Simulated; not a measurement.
# Amorphous Si2O: valence band and core levels, part 2 of 3

Wanted: XPS lines and valence band of amorphous Si2O, from a random start taken through short hot and cool dynamics.

DFT, PBEsol, plane-wave PAW, default files, scalar-relativistic.

So far. Step 5 (Dynamics at 300 K): Beyond half the shortest lattice vector, 4.1 Å, g(r) counts periodic images.

## (6) Relaxation

The quenched cell is relaxed to a local minimum.

Input file input.yaml:

```yaml
crystal:
  lattice:
    - [8.1669974226, 0.0, 0.0]
    - [0.0, 8.1669974226, 0.0]
    - [0.0, 0.0, 8.1669974226]
  atoms:
    - { symbol: Si, position: [1.0180471038, 0.6053118209, 0.7624339551] }
    - { symbol: Si, position: [0.2409237472, 0.6131622117, 0.370684038] }
    - { symbol: Si, position: [0.9524098745, 0.1957747678, 0.7121399978] }
    - { symbol: Si, position: [0.5569861473, 0.9971125649, 0.1139653929] }
    - { symbol: Si, position: [0.421608361, 0.862285063, 0.8312821644] }
    - { symbol: Si, position: [0.2156790033, 0.7691800397, 0.6278391317] }
    - { symbol: Si, position: [0.5955622462, 0.453364261, 0.3417944468] }
    - { symbol: Si, position: [1.0677535269, 0.5407647282, 0.0692670589] }
[... 18 atom lines left out ...]
    - { symbol: O, position: [0.9603974639, -0.1046543413, 0.3936819728] }
    - { symbol: O, position: [0.234004686, 0.0785521114, 0.4127041017] }
    - { symbol: O, position: [0.0404144864, 0.9075449194, 0.9084409551] }
    - { symbol: O, position: [1.0483597724, 0.5243621503, 0.3882780657] }
kpoints:
  mp_grid: { grid: [2, 2, 2] }
scf:
  occupations: { method: fermi_dirac, width: 0.03 }
  n_extra_bands: 23
hamiltonian:
  xc: pbesol
  pseudopotentials: { kind: paw }
output:
  forces: true
relax:
  f_tol: 0.05
  max_steps: 60
```

Command:

```bash
$ dft run input.yaml --threads 3 --pin off --max-ram 8192MiB --backend cpu --events-out ev --progress --plain --runs-dir out
```

Run time: 2.2 min. Hardware: 3 threads of Intel Xeon at 2.80GHz (Skylake/Cascade Lake), shared host; peak memory 1.3 GiB; 6.3 min of CPU time.

Step by step (22 of 25):

| step | energy less that of the first step (eV) | largest force component (eV/Å) |
| --- | --- | --- |
| 1 | 0.0000 | 1.7330 |
| 2 | -1.2326 | 1.3465 |
| 3 | -2.0251 | 0.9220 |
| 4 | -2.5818 | 0.7163 |
| 6 | -3.3020 | 0.4144 |
| 7 | -3.6122 | 0.3211 |
| 8 | -3.8511 | 0.3327 |
| 9 | -3.9812 | 0.3568 |
| 10 | -4.0565 | 0.2912 |
| 11 | -4.1275 | 0.3389 |
| 12 | -4.1889 | 0.3315 |
| 14 | -4.3028 | 0.5926 |
| 15 | -4.3998 | 0.5836 |
| 16 | -4.6023 | 0.7824 |
| 17 | -4.7760 | 1.1391 |
| 18 | -5.1268 | 0.6063 |
| 19 | -5.2337 | 0.8864 |
| 20 | -5.2822 | 0.3751 |
| 22 | -5.2414 | 0.4224 |
| 23 | -5.3336 | 0.0621 |
| 24 | -5.3271 | 0.1628 |
| 25 | -5.3360 | 0.0407 |

Relaxation steps 22, 24 were tried and not accepted.

The atoms that moved most (Å):

| atom | dx | dy | dz | length |
| --- | --- | --- | --- | --- |
| Si4 | -0.898 | -0.321 | -1.452 | 1.737 |
| Si20 | -0.939 | 0.379 | -0.845 | 1.319 |
| Si5 | 0.325 | -1.154 | -0.522 | 1.308 |
| O21 | -0.350 | 0.533 | -0.698 | 0.945 |
| O24 | 0.430 | 0.819 | 0.143 | 0.936 |
| Si2 | 0.424 | 0.681 | -0.048 | 0.803 |
| Si8 | -0.211 | -0.125 | 0.722 | 0.762 |
| Si9 | -0.487 | -0.119 | 0.550 | 0.744 |

Numbers from this step:

| Property | Result |
| --- | --- |
| free energy | -18038.5182 eV |
| energy at zero smearing | -18038.5093 eV |
| smearing term TS | 0.01761 eV |
| Fermi energy | 5.026 eV |

The relaxation ends 178 meV an atom lower, with a largest force component of 0.041 eV/Å.

## (7) Valence states

First the ground state, then the DOS by atom and shell, which the cross sections turn into spectra.

Input file input.yaml:

```yaml
crystal:
  lattice:
    - [8.1669974226, 0.0, 0.0]
    - [0.0, 8.1669974226, 0.0]
    - [0.0, 0.0, 8.1669974226]
  atoms:
    - { symbol: Si, position: [1.0059293195, 0.5725671857, 0.7680175369] }
    - { symbol: Si, position: [0.2927962935, 0.6965126896, 0.3648432459] }
    - { symbol: Si, position: [0.9252465302, 0.1749698189, 0.736448465] }
    - { symbol: Si, position: [0.4470544525, 0.9577867218, -0.0638112061] }
    - { symbol: Si, position: [0.4614166473, 0.7209928748, 0.7673832461] }
    - { symbol: Si, position: [0.2036506983, 0.7238306501, 0.6409306411] }
    - { symbol: Si, position: [0.622872422, 0.4970898206, 0.3629667165] }
    - { symbol: Si, position: [1.0418635328, 0.5254191738, 0.1576154288] }
[... 18 atom lines left out ...]
    - { symbol: O, position: [0.9702900039, -0.0978400408, 0.4295663572] }
    - { symbol: O, position: [0.2398247033, 0.0793386234, 0.4693955426] }
    - { symbol: O, position: [0.0732341827, 0.8948924979, 0.9572336407] }
    - { symbol: O, position: [0.9800497606, 0.4821675992, 0.3458852949] }
kpoints:
  mp_grid: { grid: [2, 2, 2] }
scf:
  occupations: { method: fermi_dirac, width: 0.03 }
  n_extra_bands: 27
hamiltonian:
  xc: pbesol
  pseudopotentials: { kind: paw }
output:
  forces: true
  stress: true
  efg: { contact_densities: true }
  dos:
    projected:
      site_lists:
        Si: [0, 1, 2, 3, 4, 5, 6, 7, 8, 9, 10, 11, 12, 13, 14, 15, 16, 17, 18, 19]
        O: [20, 21, 22, 23, 24, 25, 26, 27, 28, 29]
    de: 0.05
    e_range: [-30, 12]
    method: { smearing: { sigma: 0.15, scheme: gaussian } }
  write_density: true
  write_potential: true
  elf: true
  volumetric_format: npy
```

Run time: 15 s. Hardware: 3 threads; peak memory 1.3 GiB; 41 s of CPU time.

This step gave:

```
pressure                                       : -1.586 GPa
zero of energy                                 : Fermi level
share of occupied states in no projected shell : 0.0137 of the occupied states in the window
DOS at the Fermi level                         : 5.985 states/eV/cell
```

The DOS has structure finer than the step of the table below, so its rows give means over 1 eV, whole bins alone (the curve runs from -23.6 to 4.58 eV). Peaks (eV: height): total -6.0: 15.5, -4.3: 19.4, 3.6: 16.4, 4.1: 15.7; O 2p -9.7: 3.50, -7.9: 5.22, -6.0: 8.41, -4.3: 12.1; Si 3p -2.2: 8.53, 2.5: 7.74, 3.6: 9.70, 4.1: 8.76; Si 3s -10.4: 4.58, -9.0: 2.75, -8.3: 2.91, 2.9: 2.30; O 2s -20.8: 10.1, -20.3: 9.49, -20.0: 11.3, -19.6: 5.47.

The DOS by E, zero at the Fermi level; means over each step; values in states/eV/cell:

| E (eV) | total | O 2p | Si 3p | Si 3s | O 2s |
| --- | --- | --- | --- | --- | --- |
| -23 | 0 | 0 | 0 | 0 | 0 |
| -22 | 1.88 | 0.00646 | 0.299 | 0.207 | 1.35 |
| -21 | 8.56 | 0.108 | 1.24 | 1.08 | 6.07 |
| -20 | 9.06 | 0.0925 | 1.48 | 0.455 | 6.99 |
| -19 | 0.500 | 0.00341 | 0.0796 | 0.0138 | 0.401 |
| -18 | 0 | 0 | 0 | 0 | 0 |
| -17 | 0 | 0 | 0 | 0 | 0 |
| -16 | 0 | 0 | 0 | 0 | 0 |
| -15 | 0 | 0 | 0 | 0 | 0 |
| -14 | 0 | 0 | 0 | 0 | 0 |
| -13 | 0 | 0 | 0 | 0 | 0 |
| -12 | 0.630 | 0.275 | 0.0626 | 0.282 | 0.00563 |
| -11 | 6.93 | 2.37 | 0.985 | 3.42 | 0.102 |
| -10 | 8.33 | 3.11 | 1.50 | 3.50 | 0.160 |
| -9 | 6.48 | 2.53 | 1.51 | 2.25 | 0.137 |
| -8 | 10.0 | 4.63 | 2.77 | 2.31 | 0.217 |
| -7 | 9.37 | 3.98 | 3.30 | 1.81 | 0.174 |
| -6 | 13.3 | 7.24 | 4.06 | 1.57 | 0.274 |
| -5 | 14.7 | 8.76 | 3.93 | 1.61 | 0.206 |
| -4 | 16.9 | 10.2 | 4.37 | 1.81 | 0.148 |
| -3 | 10.3 | 3.88 | 4.80 | 1.33 | 0.0883 |
| -2 | 10.7 | 1.99 | 7.30 | 1.09 | 0.0922 |
| -1 | 8.42 | 1.09 | 6.26 | 0.757 | 0.0633 |
| 0 | 5.61 | 0.534 | 4.19 | 0.581 | 0.0770 |
| 1 | 6.21 | 0.381 | 3.97 | 1.13 | 0.224 |
| 2 | 10.7 | 0.612 | 6.37 | 1.95 | 0.418 |
| 3 | 13.3 | 0.799 | 7.86 | 2.08 | 0.378 |
| 4 | 14.0 | 0.802 | 7.95 | 1.77 | 0.359 |

Simulated valence spectra by photon energy, shown to 13 eV, since a deeper line would dwarf them at some energies; the 100 % can be that line's tail at the edge; this run's widths, added to any smearing of the DOS itself: Gaussian 0.2 eV, Lorentzian 0.1 eV plus 0.03 an eV of depth. The intensity by binding energy, zero at the Fermi level; values in % of the maximum within 13 eV:

| binding energy (eV) | 21.2 eV | 40.8 eV | 1486.7 eV | 5414.7 eV | 9251.7 eV |
| --- | --- | --- | --- | --- | --- |
| -1.0 | 0.657 | 0.701 | 1.38 | 1.04 | 0.982 |
| -0.5 | 0.958 | 1.03 | 2.24 | 1.64 | 1.54 |
| 0.0 | 5.71 | 6.44 | 21.1 | 14.8 | 13.8 |
| 0.5 | 10.4 | 11.5 | 35.2 | 23.9 | 22.1 |
| 1.0 | 14.4 | 15.7 | 40.8 | 27.1 | 25.1 |
| 1.5 | 19.4 | 20.6 | 44.8 | 30.3 | 28.2 |
| 2.0 | 23.9 | 25.4 | 55.2 | 39.0 | 36.7 |
| 2.5 | 24.8 | 26.2 | 53.3 | 39.0 | 36.9 |
| 3.0 | 37.0 | 38.0 | 56.7 | 44.2 | 42.5 |
| 3.5 | 71.4 | 71.9 | 69.2 | 52.5 | 50.4 |
| 4.0 | 94.9 | 94.9 | 76.3 | 57.0 | 54.6 |
| 4.5 | 94.3 | 94.5 | 78.5 | 58.7 | 56.2 |
| 5.0 | 82.5 | 82.9 | 75.0 | 56.8 | 54.3 |
| 5.5 | 68.4 | 68.9 | 65.5 | 49.6 | 47.4 |
| 6.0 | 69.5 | 70.4 | 74.4 | 56.9 | 54.3 |
| 6.5 | 52.9 | 54.1 | 72.7 | 58.7 | 56.6 |
| 7.0 | 40.0 | 41.2 | 65.2 | 55.1 | 53.6 |
| 7.5 | 38.7 | 40.2 | 71.9 | 63.4 | 62.2 |
| 8.0 | 43.5 | 45.0 | 76.8 | 67.9 | 66.6 |
| 8.5 | 36.0 | 37.7 | 78.3 | 72.6 | 71.8 |
| 9.0 | 26.0 | 27.8 | 71.2 | 67.9 | 67.4 |
| 9.5 | 27.2 | 29.3 | 78.9 | 76.3 | 75.9 |
| 10.0 | 28.4 | 31.0 | 92.2 | 90.8 | 90.6 |
| 10.5 | 26.6 | 29.9 | 99.3 | 99.4 | 99.4 |
| 11.0 | 17.5 | 24.2 | 86.6 | 87.3 | 87.4 |
| 11.5 | - | 15.8 | 48.7 | 48.7 | 48.8 |
| 12.0 | - | 4.63 | 14.3 | 14.0 | 14.0 |
| 12.5 | - | 2.11 | 6.90 | 6.51 | 6.40 |

Maxima picked by a test of local sharpness, so broad peaks and shoulders can be missing; peaks within 0.45 eV of a curve's cut are left out. Valence peaks, by row, the first 40 of 42 rows:

| photon energy (eV) | binding energy (eV) | height (% of the maximum within 13 eV) | main shell | its share (%) |
| --- | --- | --- | --- | --- |
| 21.2 | 9.75 | 29.26 | O 2p | 90.48 |
| 21.2 | 7.9 | 43.8 | O 2p | 93.62 |
| 21.2 | 5.85 | 70.61 | O 2p | 95.64 |
| 21.2 | 4.25 | 100 | O 2p | 96.68 |
| 21.2 | 2.25 | 26.08 | O 2p | 82.69 |
| 21.2 | 0.3 | 10.75 | O 2p | 70.43 |
| 40.8 | 20.45 | 20.34 | O 2s | 86.58 |
| 40.8 | 9.8 | 31.64 | O 2p | 82.33 |
| 40.8 | 7.9 | 45.34 | O 2p | 88.39 |
| 40.8 | 5.85 | 71.38 | O 2p | 92.37 |
| 40.8 | 4.25 | 100 | O 2p | 94.38 |
| 40.8 | 2.25 | 27.7 | O 2p | 76 |
| 40.8 | 0.3 | 12.07 | O 2p | 61.31 |
| 1487 | 20.45 | 284 | O 2s | 92.64 |
| 1487 | 10.4 | 100 | Si 3s | 85.97 |
| 1487 | 8.3 | 80.76 | Si 3s | 74.08 |
| 1487 | 6.5 | 72.8 | Si 3s | 59.12 |
| 1487 | 6.05 | 74.65 | Si 3s | 53.74 |
| 1487 | 4.35 | 80.39 | Si 3s | 55.81 |
| 1487 | 2.2 | 59.55 | Si 3s | 51.36 |
| 1487 | 0.85 | 42.27 | Si 3s | 46.85 |
| 1487 | 0.25 | 38.87 | Si 3s | 46.63 |
| 5415 | 20.5 | 208.2 | O 2s | 90.2 |
| 5415 | 10.45 | 100 | Si 3s | 94.01 |
| 5415 | 8.35 | 74.01 | Si 3s | 88.86 |
| 5415 | 6.55 | 59.09 | Si 3s | 80.21 |
| 5415 | 6.05 | 57.19 | Si 3s | 76.52 |
| 5415 | 4.95 | 56.98 | Si 3s | 80.2 |
| 5415 | 4.35 | 60.05 | Si 3s | 81.5 |
| 5415 | 2.25 | 42.3 | Si 3s | 79.14 |
| 5415 | 0.8 | 28.44 | Si 3s | 76.4 |
| 5415 | 0.25 | 26.71 | Si 3s | 74.03 |
| 9252 | 20.5 | 185.2 | O 2s | 89.06 |
| 9252 | 10.45 | 100 | Si 3s | 95.25 |
| 9252 | 8.35 | 73.01 | Si 3s | 91.26 |
| 9252 | 6.55 | 57.01 | Si 3s | 84.23 |
| 9252 | 6.05 | 54.61 | Si 3s | 81.19 |
| 9252 | 4.95 | 54.54 | Si 3s | 84.9 |
| 9252 | 4.35 | 57.48 | Si 3s | 86.26 |
| 9252 | 2.25 | 39.8 | Si 3s | 85.23 |

Shapes are the site's partial DOS without matrix elements, which overweights lines from ligand s bands. The intensity by emission energy less the core level's binding energy, zero at the Fermi level; read off at these points; 7 of 9 lines; values in % of the unpolarised maximum:

| emission energy less the core level's binding energy (eV) | Si K-beta | Si K-beta, E along x | Si K-beta, E along y | Si K-beta, E along z | Si L2,3 | O K | O K, E along x |
| --- | --- | --- | --- | --- | --- | --- | --- |
| -23.0 | 1.83 | 1.84 | 1.67 | 1.99 | 1.37 | 0.148 | 0.130 |
| -22.0 | 5.74 | 5.76 | 5.51 | 5.95 | 6.58 | 0.288 | 0.229 |
| -21.0 | 14.2 | 14.3 | 10.5 | 17.8 | 23.3 | 0.917 | 0.555 |
| -20.4 | 16.8 | 16.9 | 13.1 | 20.4 | 19.0 | 1.04 | 0.606 |
| -20.0 | 15.0 | 15.6 | 12.3 | 17.3 | 12.0 | 0.855 | 0.560 |
| -19.0 | 4.84 | 4.57 | 4.54 | 5.41 | 2.30 | 0.327 | 0.260 |
| -18.0 | 1.86 | 1.81 | 1.69 | 2.07 | 0.986 | 0.269 | 0.252 |
| -17.0 | 1.22 | 1.20 | 1.12 | 1.34 | 0.742 | 0.303 | 0.298 |
| -16.0 | 1.07 | 1.05 | 1.01 | 1.15 | 0.745 | 0.378 | 0.378 |
| -15.0 | 1.13 | 1.10 | 1.09 | 1.20 | 0.915 | 0.506 | 0.511 |
| -14.0 | 1.39 | 1.33 | 1.36 | 1.46 | 1.36 | 0.745 | 0.756 |
| -13.0 | 2.03 | 1.93 | 2.03 | 2.14 | 2.61 | 1.32 | 1.34 |
| -12.0 | 4.53 | 4.18 | 4.63 | 4.78 | 10.9 | 4.49 | 4.42 |
| -11.0 | 14.4 | 13.7 | 14.2 | 15.4 | 88.0 | 20.5 | 22.0 |
| -10.0 | 21.3 | 19.0 | 21.3 | 23.6 | 87.9 | 27.3 | 29.2 |
| -9.0 | 25.5 | 22.1 | 26.1 | 28.3 | 63.2 | 25.5 | 29.7 |
| -8.0 | 38.9 | 36.7 | 38.0 | 42.0 | 60.0 | 42.5 | 41.3 |
| -7.0 | 48.4 | 49.7 | 47.6 | 47.8 | 47.4 | 39.8 | 39.7 |
| -6.0 | 58.4 | 63.1 | 60.7 | 51.4 | 45.2 | 69.2 | 66.8 |
| -5.0 | 59.9 | 66.0 | 55.7 | 58.0 | 47.5 | 83.1 | 76.5 |
| -4.0 | 64.3 | 64.6 | 62.7 | 65.6 | 49.1 | 95.0 | 101 |
| -3.0 | 72.7 | 72.6 | 68.8 | 76.6 | 38.7 | 36.6 | 35.0 |
| -2.2 | 99.5 | 90.8 | 109 | 99.2 | 35.1 | 22.7 | 23.1 |
| -2.1 | 99.7 | 91.9 | 110 | 97.6 | 34.3 | 21.9 | 22.2 |
| -2.0 | 98.7 | 92.4 | 109 | 95.0 | 32.2 | 20.9 | 21.2 |
| -1.8 | 95.4 | 92.5 | 104 | 89.3 | 26.0 | 19.1 | 19.3 |
| -1.0 | 87.9 | 89.4 | 100 | 74.0 | 20.6 | 11.7 | 11.7 |
| 0.0 | 44.4 | 47.2 | 43.9 | 39.0 | 11.2 | 4.49 | 4.43 |
| 1.0 | 6.49 | 6.67 | 6.75 | 5.84 | 0.417 | 0.790 | 0.793 |

Window up to 4.6 eV. Shell moments, by row:

| element | shell | occupied states an atom | centre of occupied part (eV) | rms width of occupied part (eV) | centre up to the window's top (eV) | rms width up to the window's top (eV) |
| --- | --- | --- | --- | --- | --- | --- |
| O | 2s | 1.653 | -19.06 | 4.485 | -17.32 | 7.312 |
| O | 2p | 5.066 | -5.87 | 2.665 | -5.414 | 3.242 |
| Si | 3s | 1.193 | -8.209 | 4.679 | -5.655 | 6.182 |
| Si | 3p | 2.339 | -5.264 | 4.942 | -2.26 | 5.537 |

Valence density in the bc plane at fractional x = 0.645, with atoms of Si and O within 0.2 Å of it. It is the smooth field of the valence electrons, not physical close to the nuclei.

Ten steps, logarithmic in the rise over the least value, from '_' (0.0 e/Å³) to '@' (6.3 e/Å³), each cell a mean:
```
::......______________....------------::::....
----::::..______________..::--====--::::..::::
--==--::....____________..::::----::::....::--
====----::..______________..::::::::::..::----
--::------::..____________....::::::::::::--==
--::--==--::..______________..::::--------====
==--======--::..____________..::----==========
==========----::..__________..::--====--======
----========----::..______....::--==--::--==--
------====--------::..........::----::::--==--
----====--..::----::::::::::::::------======--
--======--::--====--------::::::::----========
==========--============----::::::::----======
--========------======--------::....::--====--
::--==----::::::--==--::::--::........::----::
------::::....::::------====--....__..::------
----::....____....::==++**++--::..__....::----
--::....________..::++##%%##++--........::::--
....____________..::**%%@@@@**==::::::::::::::
..________________::++%%@@@@**==------==--::..
__________________..==**####**==--========--..
__________________..::==++++==--::======--::..
....________________....::----::::--==--::::..
```
Columns run along b (8.2 Å), rows up along c (8.2 Å). Atoms in or near the plane, at fractional coordinates: Si at (0.50, 0.36), Si at (0.68, 0.02), Si at (0.23, 0.52), Si at (0.82, 0.60), Si at (0.06, 0.76), O at (0.54, 0.16).

ELF in the bc plane at fractional x = 0.645, with atoms of Si and O within 0.2 Å of it. It is the smooth field of the valence electrons, not physical close to the nuclei.

Ten even steps from '_' (0.00) to '@' (0.93), each cell a mean:
```
==****==::____________..::++**++==----......::
##%%%%**==..__________..==##%%%%##++--..__::++
@@@@%%##++::__________..--**%%%%##==::....--##
######**++--..__________::==++++==::....::++##
======++**==::__________..::::--::::::::--**##
==----**##**--..__________..::--++++====++####
**==++%%%%##++--..________..--++####****##%%%%
##**%%@@@@%%##++::..______..--**%%%%++==**%%%%
++++##%%@@%%##**==..________::**%%**==::==####
--==**##++====++++::..........++##++----==**++
==++****--==--++**==------::..--******##%%%%**
**##%%%%++--==##%%##****++==::::==**%%@@@@@@##
++%%@@@@%%++**@@@@@@##**++++--..::==##@@@@@@**
--##@@@@@@####@@@@@@**==--==--....::++%%%%##--
--++%%%%##****##@@%%==--::::::..____--**##++--
++++****==----++##++--::----::..____..==****++
##**++--::....::----==**####++::______..==**##
**++==::________..--**%%%%%%##==________..--++
::::..__________..++%%##==**%%++....::::::....
________________::**%%%%++##%%++::::==++++--..
________________..++##%%%%%%##==..--++****==..
__________________--++******==::..--++++++--..
..::::..____________..::::--::==--::==--::..__
```
Columns run along b (8.2 Å), rows up along c (8.2 Å). Atoms in or near the plane, at fractional coordinates: Si at (0.50, 0.36), Si at (0.68, 0.02), Si at (0.23, 0.52), Si at (0.82, 0.60), Si at (0.06, 0.76), O at (0.54, 0.16).

(Part 2 of 3 ends here.)

[Logs are printed without paths, hosts, clocks, repeated set-up lines and the standing remarks that a program may print on its own settings, such as how far it seeks lower states.]

[Hosts, paths, dates, database ids (printed as entryN), source tags and the programs' standing remarks are cut or masked in the printed files.]

[Maps of the electrostatic potential energy from the program leave out the sawtooth potential of an applied field or a dipole correction, so their vacuum need not be flat; work functions include it.]
